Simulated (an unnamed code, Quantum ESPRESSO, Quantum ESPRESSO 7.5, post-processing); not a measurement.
# Work function of Rh(100), 5 layers, one monolayer of N on hollow sites

Wanted: work functions and the surface dipole of Rh(100), 5 layers, one monolayer of N on hollow sites at several levels.

Method: plane-wave DFT, PBE, GBRV ultrasoft pseudopotentials (geometry and cross-check by the unnamed code with PAW datasets; geometry under PBE), in Quantum ESPRESSO 7.5.

This is a report of a sequence of runs, with most program output left out.

### 1. The starting structure

The cell holds 6 atoms: 5 Rh and 1 N. Its edges and angles: a = 2.687 Å, b = 2.687 Å, c = 26.600 Å, α = 90.0°, β = 90.0°, γ = 90.0°. It derives from Rh. Vacuum lies along c.

Structure file:

```
Rh N
1.0
     2.68701    0.00000    0.00000
     0.00000    2.68701    0.00000
     0.00000    0.00000   26.60000
Rh N
5 1
Direct
  0.00000 0.00000 0.31203
  0.50000 0.50000 0.38346
  0.00000 0.00000 0.45489
  0.50000 0.50000 0.52632
  0.00000 0.00000 0.59774
  0.50000 0.50000 0.63394
```

### 2. Relaxation with the unnamed code

A relaxation in the unnamed code fixes the structure of this slab for the runs on it.

Contents of input.yaml:

```yaml
crystal:
  lattice:
    - [2.6870057685, 0.0, 0.0]
    - [0.0, 2.6870057685, 0.0]
    - [0.0, 0.0, 26.6]
  atoms:
    - { symbol: Rh, position: [0.0, 0.0, 0.3120300752] }
    - { symbol: Rh, position: [0.5, 0.5, 0.3834586466] }
    - { symbol: Rh, position: [0.0, 0.0, 0.454887218] }
    - { symbol: Rh, position: [0.5, 0.5, 0.5263157895] }
    - { symbol: Rh, position: [0.0, 0.0, 0.5977443609] }
    - { symbol: "N", position: [0.5, 0.5, 0.6339382128] }
kpoints:
  mp_grid: { grid: [10, 10, 1] }
hamiltonian:
  xc: pbe
scf:
  occupations: { method: fermi_dirac, width: 0.1 }
  convergence: { dr2_threshold: 1.0e-08 }
efield:
  axis: 3
  dipole_correction: true
  ramp_position: 0.97
  ramp_width: 0.04
relax:
  f_tol: 0.01
  constraints: [{ sites: [0, 1, 2] }]
output:
  write_potential: true
  write_density: true
  volumetric_format: npy
```

Command:

```console
dft run input.yaml --threads 4 --pin off --max-ram 8192MiB --backend cpu --events-out ev --progress --plain --runs-dir out
```

Run time: 27 s. Hardware: 4 threads of Arm Neoverse V1, shared host; peak memory 0.57 GiB.

The steps of the relaxation:

| step | energy less that of the first step (eV) | largest force component (eV/Å) |
| --- | --- | --- |
| 1 | 0.0000 | 2.4207 |
| 2 | -0.2151 | 0.6888 |
| 3 | -0.2389 | 0.0526 |
| 4 | -0.2393 | 0.0067 |

The atoms that moved most (Å):

| atom | dx | dy | dz | length |
| --- | --- | --- | --- | --- |
| Rh5 | 0.000 | 0.000 | 0.258 | 0.258 |
| N6 | 0.000 | 0.000 | 0.104 | 0.104 |
| Rh4 | 0.000 | 0.000 | 0.005 | 0.005 |

Final coordinates:

```xyz
6
Lattice="2.6870 0.0000 0.0000 0.0000 2.6870 0.0000 0.0000 0.0000 26.6000" Properties=species:S:1:pos:R:3
Rh    0.0000    0.0000    8.3000
Rh    1.3435    1.3435   10.2000
Rh    0.0000    0.0000   12.1000
Rh    1.3435    1.3435   14.0051
Rh    0.0000    0.0000   16.1580
N     1.3435    1.3435   16.9668
```

The relaxation lowers the energy by 40 meV an atom. Held were the atoms numbered 1, 2 and 3; the forces quoted are those on the free ones.

This step gave:

* free energy: -32395.4043 eV
* energy at zero smearing: -32395.2707 eV
* smearing term TS: 0.2673 eV
* Fermi energy: 4.958 eV
* symmetry operations: 8
* work function of the upper face: 6.161 eV
* work function of the lower face: 5.075 eV
* dipole along the normal: -0.04332 e·Å

### 3. Self-consistent run

The two faces differ, so the slab has a dipole. tefield with eamp = 0 and dipfield cancel the false field of the periodic images; the ramp (emaxpos, eopreg) must lie in the vacuum. pw.x drops all symmetry for this, which costs k-points.

Level of this step: plane-wave DFT, PBE, GBRV ultrasoft pseudopotentials (Quantum ESPRESSO 7.5).

Contents of scf.in:

```
&control
  prefix = 'scf'
  outdir = './out'
  pseudo_dir = './pseudo'
  calculation = 'scf'
  tprnfor = .true.
  tefield = .true.
  dipfield = .true.
/
&system
  ibrav = 0
  nat = 6
  ntyp = 2
  ecutwfc = 40
  ecutrho = 200
  occupations = 'smearing'
  smearing = 'mv'
  degauss = 0.02
  edir = 3
  emaxpos = 0.97
  eopreg = 0.04
  eamp = 0.0
/
&electrons
  conv_thr = 1e-07
  mixing_beta = 0.4
  electron_maxstep = 120
  mixing_mode = 'local-TF'
/
ATOMIC_SPECIES
  Rh  102.9055  rh_pbe_v1.4.uspp.F.UPF
  N   14.0070  n_pbe_v1.2.uspp.F.UPF
CELL_PARAMETERS angstrom
  2.68700576850000 0.00000000000000 0.00000000000000
  0.00000000000000 2.68700576850000 0.00000000000000
  0.00000000000000 0.00000000000000 26.60000000000000
ATOMIC_POSITIONS crystal
  Rh  0.000000000000 0.000000000000 0.312030075200
  Rh  0.500000000000 0.500000000000 0.383458646600
  Rh  0.000000000000 0.000000000000 0.454887218000
  Rh  0.500000000000 0.500000000000 0.526507201415
  Rh  -0.000000000000 0.000000000000 0.607444471675
  N   0.500000000000 0.500000000000 0.637850238089
K_POINTS automatic
  10 10 1 0 0 0
```

Command:

```console
OMP_NUM_THREADS=1 mpirun -n 4 pw.x -nk 4 -in scf.in > scf.out
```

The run ended without convergence. The estimated SCF accuracy went from 903 Ry in the first cycle kept to 102 Ry at best and 187 Ry in the last.

More iterations help only where the error still falls; otherwise the mixing, the start or the set-up has to change.

### 4. Ground state: open boundaries by the effective screening medium

Open boundaries by another road: assume_isolated = 'esm' with bc1, the slab centred on z = 0.

Contents of esm.in:

```
&control
  prefix = 'esm'
  outdir = './out'
  pseudo_dir = './pseudo'
  calculation = 'scf'
  tprnfor = .true.
/
&system
  ibrav = 0
  nat = 6
  ntyp = 2
  ecutwfc = 40
  ecutrho = 200
  occupations = 'smearing'
  smearing = 'mv'
  degauss = 0.02
  assume_isolated = 'esm'
  esm_bc = 'bc1'
/
&electrons
  conv_thr = 1e-07
  mixing_beta = 0.4
  electron_maxstep = 120
  mixing_mode = 'local-TF'
/
ATOMIC_SPECIES
  Rh  102.9055  rh_pbe_v1.4.uspp.F.UPF
  N   14.0070  n_pbe_v1.2.uspp.F.UPF
CELL_PARAMETERS angstrom
  2.68700576850000 0.00000000000000 0.00000000000000
  0.00000000000000 2.68700576850000 0.00000000000000
  0.00000000000000 0.00000000000000 26.60000000000000
ATOMIC_POSITIONS crystal
  Rh  0.000000000000 0.000000000000 -0.162910081444
  Rh  0.500000000000 0.500000000000 -0.091481510044
  Rh  0.000000000000 0.000000000000 -0.020052938644
  Rh  0.500000000000 0.500000000000 0.051567044771
  Rh  -0.000000000000 0.000000000000 0.132504315031
  N   0.500000000000 0.500000000000 0.162910081444
K_POINTS automatic
  10 10 1 0 0 0
```

Command:

```console
OMP_NUM_THREADS=1 mpirun -n 4 pw.x -nk 4 -in esm.in > esm.out
```

Numbers from this step:

| Quantity | Value |
| --- | --- |
| free energy | -11917.3946 eV |
| Fermi energy | -5.632 eV |
| vacuum line at the lower end of the cell, over the Fermi level | 5.079 eV |
| vacuum line at the upper end of the cell, over the Fermi level | 6.185 eV |

The potential energy, planar mean oscillates, so the rows of the table below give means over windows of 2 Å about each position, cut where the curve ends. Its maxima inside the range that stand out by 2 % of the span (Å: eV): -3.4: -3.15, -1.4: -3.41, 0.4: -3.17, 2.4: -0.866. Its minima: -4.3: -15.7, -2.4: -16.0, -0.6: -16.0, 1.3: -15.7, 3.7: -18.3.

Electrostatic potential energy of an electron; zero at the Fermi level. The potential energy, planar mean by z; means over each step:

| z (Å) | potential energy, planar mean (eV) |
| --- | --- |
| -12.30 | 5.08 |
| -10.30 | 5.08 |
| -8.30 | 5.07 |
| -6.30 | 4.25 |
| -4.30 | -8.86 |
| -2.30 | -9.64 |
| -0.30 | -9.74 |
| 1.70 | -8.74 |
| 3.70 | -13.7 |
| 5.70 | 4.77 |
| 7.70 | 6.18 |
| 9.70 | 6.18 |
| 11.70 | 6.19 |

The vacuum levels are read from the outermost 0.7 Å of the cell on either side.

The run needed 49 iterations to bring the estimated error under 1e-07 Ry; the largest force on any atom, held or free, is 0.47 eV/Å.

### 5. Self-consistent run: PBE, SSSP efficiency

Next, another level on the same atoms.

Level of this step: plane-wave DFT, PBE, SSSP efficiency pseudopotentials (Quantum ESPRESSO 7.5).

sssp-pbe.in is the input of step 4 with these lines changed:

```diff
@@ -1,3 +1,3 @@
 &control
-  prefix = 'esm'
+  prefix = 'sssp-pbe'
   outdir = './out'
@@ -11,4 +11,4 @@
   ntyp = 2
-  ecutwfc = 40
-  ecutrho = 200
+  ecutwfc = 45
+  ecutrho = 360
   occupations = 'smearing'
@@ -26,4 +26,4 @@
 ATOMIC_SPECIES
-  Rh  102.9055  rh_pbe_v1.4.uspp.F.UPF
-  N   14.0070  n_pbe_v1.2.uspp.F.UPF
+  Rh  102.9055  Rh_ONCV_PBE-1.0.oncvpsp.upf
+  N   14.0070  N.pbe-n-radius_5.UPF
 CELL_PARAMETERS angstrom
```

Command:

```console
OMP_NUM_THREADS=1 mpirun -n 4 pw.x -nk 4 -in sssp-pbe.in > sssp-pbe.out
```

Read from the output:

```
free energy                                                    : -15028.6843 eV
Fermi energy                                                   : -5.621 eV
vacuum line at the lower end of the cell, over the Fermi level : 5.071 eV
vacuum line at the upper end of the cell, over the Fermi level : 6.172 eV
```

The potential energy, planar mean oscillates, so the rows of the table below give means over windows of 1.92 Å about each position, cut where the curve ends. Its maxima inside the range that stand out by 2 % of the span (Å: eV): -3.4: -2.84, -1.5: -3.13, 0.4: -2.96, 2.4: -0.888. Its minima: -4.3: -28.2, -2.4: -28.5, -0.5: -28.5, 1.3: -28.2, 3.6: -30.6.

Electrostatic potential energy of an electron; zero at the Fermi level. Table of potential energy, planar mean by z; means over each step:

| z (Å) | potential energy, planar mean (eV) |
| --- | --- |
| -12.34 | 5.07 |
| -10.42 | 5.07 |
| -8.50 | 5.07 |
| -6.58 | 4.70 |
| -4.66 | -12.4 |
| -2.74 | -14.2 |
| -0.82 | -14.3 |
| 1.10 | -14.0 |
| 3.02 | -14.2 |
| 4.94 | -3.01 |
| 6.86 | 6.15 |
| 8.78 | 6.17 |
| 10.70 | 6.17 |
| 12.62 | 6.17 |

The upper face goes from 6.185 eV (PBE, GBRV) to 6.172 eV, a change of -0.013 eV.

### 6. Ground state: PBEsol, GBRV ultrasoft

Level of this step: plane-wave DFT, PBEsol, GBRV ultrasoft pseudopotentials (Quantum ESPRESSO 7.5).

gbrv-pbesol.in is the input of step 5 with these lines changed:

```diff
@@ -1,3 +1,3 @@
 &control
-  prefix = 'sssp-pbe'
+  prefix = 'gbrv-pbesol'
   outdir = './out'
@@ -11,4 +11,4 @@
   ntyp = 2
-  ecutwfc = 45
-  ecutrho = 360
+  ecutwfc = 40
+  ecutrho = 200
   occupations = 'smearing'
@@ -26,4 +26,4 @@
 ATOMIC_SPECIES
-  Rh  102.9055  Rh_ONCV_PBE-1.0.oncvpsp.upf
-  N   14.0070  N.pbe-n-radius_5.UPF
+  Rh  102.9055  rh_pbesol_v1.4.uspp.F.UPF
+  N   14.0070  n_pbesol_v1.2.uspp.F.UPF
 CELL_PARAMETERS angstrom
```

Command:

```console
OMP_NUM_THREADS=1 mpirun -n 4 pw.x -nk 4 -in gbrv-pbesol.in > gbrv-pbesol.out
```

This step gave:

- free energy: -11913.8042 eV
- Fermi energy: -5.736 eV
- vacuum line at the lower end of the cell, over the Fermi level: 5.220 eV
- vacuum line at the upper end of the cell, over the Fermi level: 6.251 eV

The potential energy, planar mean oscillates, so the rows of the table below give means over windows of 2 Å about each position, cut where the curve ends. Its maxima inside the range that stand out by 2 % of the span (Å: eV): -3.4: -2.96, -1.4: -3.23, 0.4: -3.00, 2.4: -0.685. Its minima: -4.3: -15.6, -2.4: -15.9, -0.6: -16.0, 1.3: -15.7, 3.7: -18.3.

Electrostatic potential energy of an electron; zero at the Fermi level. Potential energy, planar mean against z; means over each step:

| z (Å) | potential energy, planar mean (eV) |
| --- | --- |
| -12.30 | 5.22 |
| -10.30 | 5.22 |
| -8.30 | 5.22 |
| -6.30 | 4.41 |
| -4.30 | -8.75 |
| -2.30 | -9.53 |
| -0.30 | -9.63 |
| 1.70 | -8.64 |
| 3.70 | -13.6 |
| 5.70 | 4.84 |
| 7.70 | 6.25 |
| 9.70 | 6.25 |
| 11.70 | 6.25 |

The upper face goes from 6.185 eV (PBE, GBRV) to 6.251 eV, a change of +0.066 eV.

### 7. SCF with pw.x: RPBE, GBRV ultrasoft

Level of this step: plane-wave DFT, RPBE, GBRV ultrasoft pseudopotentials made under PBE (Quantum ESPRESSO 7.5). input_dft overrides the functional of the files.

gbrv-rpbe.in is the input of step 6 with these lines changed:

```diff
@@ -1,3 +1,3 @@
 &control
-  prefix = 'gbrv-pbesol'
+  prefix = 'gbrv-rpbe'
   outdir = './out'
@@ -13,2 +13,3 @@
   ecutrho = 200
+  input_dft = 'rpbe'
   occupations = 'smearing'
@@ -26,4 +27,4 @@
 ATOMIC_SPECIES
-  Rh  102.9055  rh_pbesol_v1.4.uspp.F.UPF
-  N   14.0070  n_pbesol_v1.2.uspp.F.UPF
+  Rh  102.9055  rh_pbe_v1.4.uspp.F.UPF
+  N   14.0070  n_pbe_v1.2.uspp.F.UPF
 CELL_PARAMETERS angstrom
```

Command:

```console
OMP_NUM_THREADS=1 mpirun -n 4 pw.x -nk 4 -in gbrv-rpbe.in > gbrv-rpbe.out
```

Numbers from this step:

- free energy: -11920.5844 eV
- Fermi energy: -5.479 eV
- vacuum line at the lower end of the cell, over the Fermi level: 4.902 eV
- vacuum line at the upper end of the cell, over the Fermi level: 6.056 eV

Electrostatic potential energy of an electron; zero at the Fermi level. Table of potential energy, planar mean by z:

| z (Å) | potential energy, planar mean (eV) |
| --- | --- |
| -13.0 | 4.90 |
| -12.5 | 4.90 |
| -12.0 | 4.90 |
| -11.5 | 4.90 |
| -11.0 | 4.90 |
| -10.5 | 4.90 |
| -10.0 | 4.90 |
| -9.5 | 4.90 |
| -9.0 | 4.90 |
| -8.5 | 4.90 |
| -8.0 | 4.90 |
| -7.5 | 4.89 |
| -7.0 | 4.85 |
| -6.5 | 4.71 |
| -6.0 | 4.21 |
| -5.5 | 2.38 |
| -5.0 | -5.17 |
| -4.5 | -14.7 |
| -4.0 | -12.5 |
| -3.5 | -3.78 |
| -3.0 | -8.32 |
| -2.5 | -15.8 |
| -2.0 | -11.0 |
| -1.5 | -3.57 |
| -1.0 | -10.5 |
| -0.5 | -16.0 |
| 0.0 | -9.11 |
| 0.5 | -3.69 |
| 1.0 | -12.0 |
| 1.5 | -15.2 |
| 2.0 | -6.69 |
| 2.5 | -1.20 |
| 3.0 | -9.81 |
| 3.5 | -17.9 |
| 4.0 | -17.8 |
| 4.5 | -10.3 |
| 5.0 | 2.70 |
| 5.5 | 5.49 |
| 6.0 | 5.96 |
| 6.5 | 6.04 |
| 7.0 | 6.05 |
| 7.5 | 6.06 |
| 8.0 | 6.06 |
| 8.5 | 6.06 |
| 9.0 | 6.06 |
| 9.5 | 6.06 |
| 10.0 | 6.06 |
| 10.5 | 6.06 |
| 11.0 | 6.06 |
| 11.5 | 6.06 |
| 12.0 | 6.06 |
| 12.5 | 6.06 |
| 13.0 | 6.06 |

The upper face goes from 6.185 eV (PBE, GBRV) to 6.056 eV, a change of -0.129 eV.

### 8. Ground state: no dipole correction

What happens without any correction? The same slab is run as a plain periodic cell.

Level of this step: plane-wave DFT, PBE, GBRV ultrasoft pseudopotentials (Quantum ESPRESSO 7.5).

Contents of nodip.in:

```
&control
  prefix = 'nodip'
  outdir = './out'
  pseudo_dir = './pseudo'
  calculation = 'scf'
  tprnfor = .true.
/
&system
  ibrav = 0
  nat = 6
  ntyp = 2
  ecutwfc = 40
  ecutrho = 200
  occupations = 'smearing'
  smearing = 'mv'
  degauss = 0.02
/
&electrons
  conv_thr = 1e-07
  mixing_beta = 0.4
  electron_maxstep = 120
  mixing_mode = 'local-TF'
/
ATOMIC_SPECIES
  Rh  102.9055  rh_pbe_v1.4.uspp.F.UPF
  N   14.0070  n_pbe_v1.2.uspp.F.UPF
CELL_PARAMETERS angstrom
  2.68700576850000 0.00000000000000 0.00000000000000
  0.00000000000000 2.68700576850000 0.00000000000000
  0.00000000000000 0.00000000000000 26.60000000000000
ATOMIC_POSITIONS crystal
  Rh  0.000000000000 0.000000000000 0.312030075200
  Rh  0.500000000000 0.500000000000 0.383458646600
  Rh  0.000000000000 0.000000000000 0.454887218000
  Rh  0.500000000000 0.500000000000 0.526507201415
  Rh  -0.000000000000 0.000000000000 0.607444471675
  N   0.500000000000 0.500000000000 0.637850238089
K_POINTS automatic
  10 10 1 0 0 0
```

Command:

```console
OMP_NUM_THREADS=1 mpirun -n 4 pw.x -nk 4 -in nodip.in > nodip.out
```

### 9. Electrostatic potential

plot_num = 11 writes the bare and Hartree potential. It leaves out exchange and correlation, which fade slowly, so it flattens close to the surface.

Contents of nodip.pot.in:

```
&inputpp
  prefix = 'nodip'
  outdir = './out'
  filplot = 'nodip.pot.dat'
  plot_num = 11
/
```

Command:

```console
OMP_NUM_THREADS=1 mpirun -n 4 pp.x -in nodip.pot.in > nodip.pot.out
```

Electrostatic potential energy of an electron; zero at the Fermi level. Table of potential energy, planar mean by z:

| z (Å) | potential energy, planar mean (eV) |
| --- | --- |
| 0.0 | 5.55 |
| 0.5 | 5.51 |
| 1.0 | 5.48 |
| 1.5 | 5.44 |
| 2.0 | 5.41 |
| 2.5 | 5.37 |
| 3.0 | 5.34 |
| 3.5 | 5.30 |
| 4.0 | 5.27 |
| 4.5 | 5.23 |
| 5.0 | 5.19 |
| 5.5 | 5.13 |
| 6.0 | 5.00 |
| 6.5 | 4.62 |
| 7.0 | 3.30 |
| 7.5 | -2.17 |
| 8.0 | -12.8 |
| 8.5 | -14.4 |
| 9.0 | -5.50 |
| 9.5 | -5.75 |
| 10.0 | -14.7 |
| 10.5 | -13.4 |
| 11.0 | -4.42 |
| 11.5 | -7.77 |
| 12.0 | -15.7 |
| 12.5 | -11.7 |
| 13.0 | -3.43 |
| 13.5 | -9.40 |
| 14.0 | -15.7 |
| 14.5 | -9.35 |
| 15.0 | -1.14 |
| 15.5 | -6.59 |
| 16.0 | -16.7 |
| 16.5 | -17.8 |
| 17.0 | -14.3 |
| 17.5 | 0.728 |
| 18.0 | 5.23 |
| 18.5 | 5.96 |
| 19.0 | 6.05 |
| 19.5 | 6.04 |
| 20.0 | 6.01 |
| 20.5 | 5.98 |
| 21.0 | 5.94 |
| 21.5 | 5.91 |
| 22.0 | 5.87 |
| 22.5 | 5.84 |
| 23.0 | 5.80 |
| 23.5 | 5.77 |
| 24.0 | 5.73 |
| 24.5 | 5.70 |
| 25.0 | 5.66 |
| 25.5 | 5.63 |
| 26.0 | 5.59 |

The vacuum now slopes by 70 meV/Å: the images' field stands in it, and it also polarises the slab.

### 10. All levels side by side

All levels:

| level | upper face (eV) | lower face (eV) | dipole (e Å) | CPU time (s) |
| --- | --- | --- | --- | --- |
| QE PBE GBRV, ESM bc1 | 6.185 | 5.079 | - | - |
| QE PBE SSSP efficiency, ESM bc1 | 6.172 | 5.071 | - | - |
| QE PBEsol GBRV ultrasoft, ESM bc1 | 6.251 | 5.22 | - | - |
| QE RPBE GBRV ultrasoft, ESM bc1 | 6.056 | 4.902 | - | - |
| QE PBE GBRV, periodic uncorrected (sloping vacuum, so no single level) | 5.793 | 5.37 | - | - |
| unnamed-code PBE PAW, sawtooth (time of the whole relaxation) | 6.161 | 5.075 | -0.04332 | 101.9 |

The times are CPU seconds on a shared host.

### 11. Self-consistent run, with smearing = fd, degauss = 0.03 and conv_thr = 0.0001

How much does a setting matter? One run is repeated with a change.

esm.w0.in is the input of step 4 with these lines changed:

```diff
@@ -1,3 +1,3 @@
 &control
-  prefix = 'esm'
+  prefix = 'esm.w0'
   outdir = './out'
@@ -14,4 +14,4 @@
   occupations = 'smearing'
-  smearing = 'mv'
-  degauss = 0.02
+  smearing = 'fd'
+  degauss = 0.03
   assume_isolated = 'esm'
@@ -20,3 +20,3 @@
 &electrons
-  conv_thr = 1e-07
+  conv_thr = 0.0001
   mixing_beta = 0.4
```

Command:

```console
OMP_NUM_THREADS=1 mpirun -n 4 pw.x -nk 4 -in esm.w0.in > esm.w0.out
```

The changed values were drawn from a wide range, not chosen for quality; the comparison shows what they did here together.

Beside the run it was changed from:

| quantity | this run | unchanged run | difference |
| --- | --- | --- | --- |
| vacuum line at the upper end of the cell, over the Fermi level (eV) | 5.954 | 6.185 | -0.23 |
| vacuum line at the lower end of the cell, over the Fermi level (eV) | 5.489 | 5.079 | 0.41 |
| free energy (eV) | -11919.50 | -11917.39 | -2.1 |
| SCF iterations | 35 | 49 |  |

The free energy moves by -3.5e+02 meV an atom.

The free energy holds the smearing's entropy term, so it moves with degauss by construction.

Levels move by up to 410 meV, so the change matters at the level of the results.

### 12. Outcome

| Item | Value |
| --- | --- |
| covered face by ESM | 6.19 eV |
| covered face by the unnamed code | 6.16 eV |

In words: At the first level (PBE, GBRV ultrasoft) the work function comes to 6.19 eV on the upper face and 5.08 eV on the lower. Over the levels tried, the uncorrected run apart, the upper face spans 6.06 eV (QE RPBE GBRV ultrasoft, ESM bc1) to 6.25 eV (QE PBEsol GBRV ultrasoft, ESM bc1). Without a correction the vacuum potential slopes by 70 meV/Å, so no single vacuum level can be read. The unnamed code ran with Fermi-Dirac smearing of 0.1 eV against cold smearing of 0.02 Ry, which alone can move a level by some tens of meV. With 10×10 points and so few layers the values hold to some 0.05 to 0.1 eV. The slab is cut at a tabulated measured bulk lattice constant, given to two decimals. A full 1×1 monolayer may not be the stable structure at this coverage.

[Logs are printed without paths, hosts, clocks, repeated set-up lines and the standing remarks that a program may print on its own settings, such as how far it seeks lower states.]

[Hosts, paths, dates, database ids (printed as entryN), source tags and the programs' standing remarks are cut or masked in the printed files.]

[Maps of the electrostatic potential energy from the unnamed code leave out the sawtooth potential of an applied field or a dipole correction, so their vacuum need not be flat; planar profiles and work functions include it.]
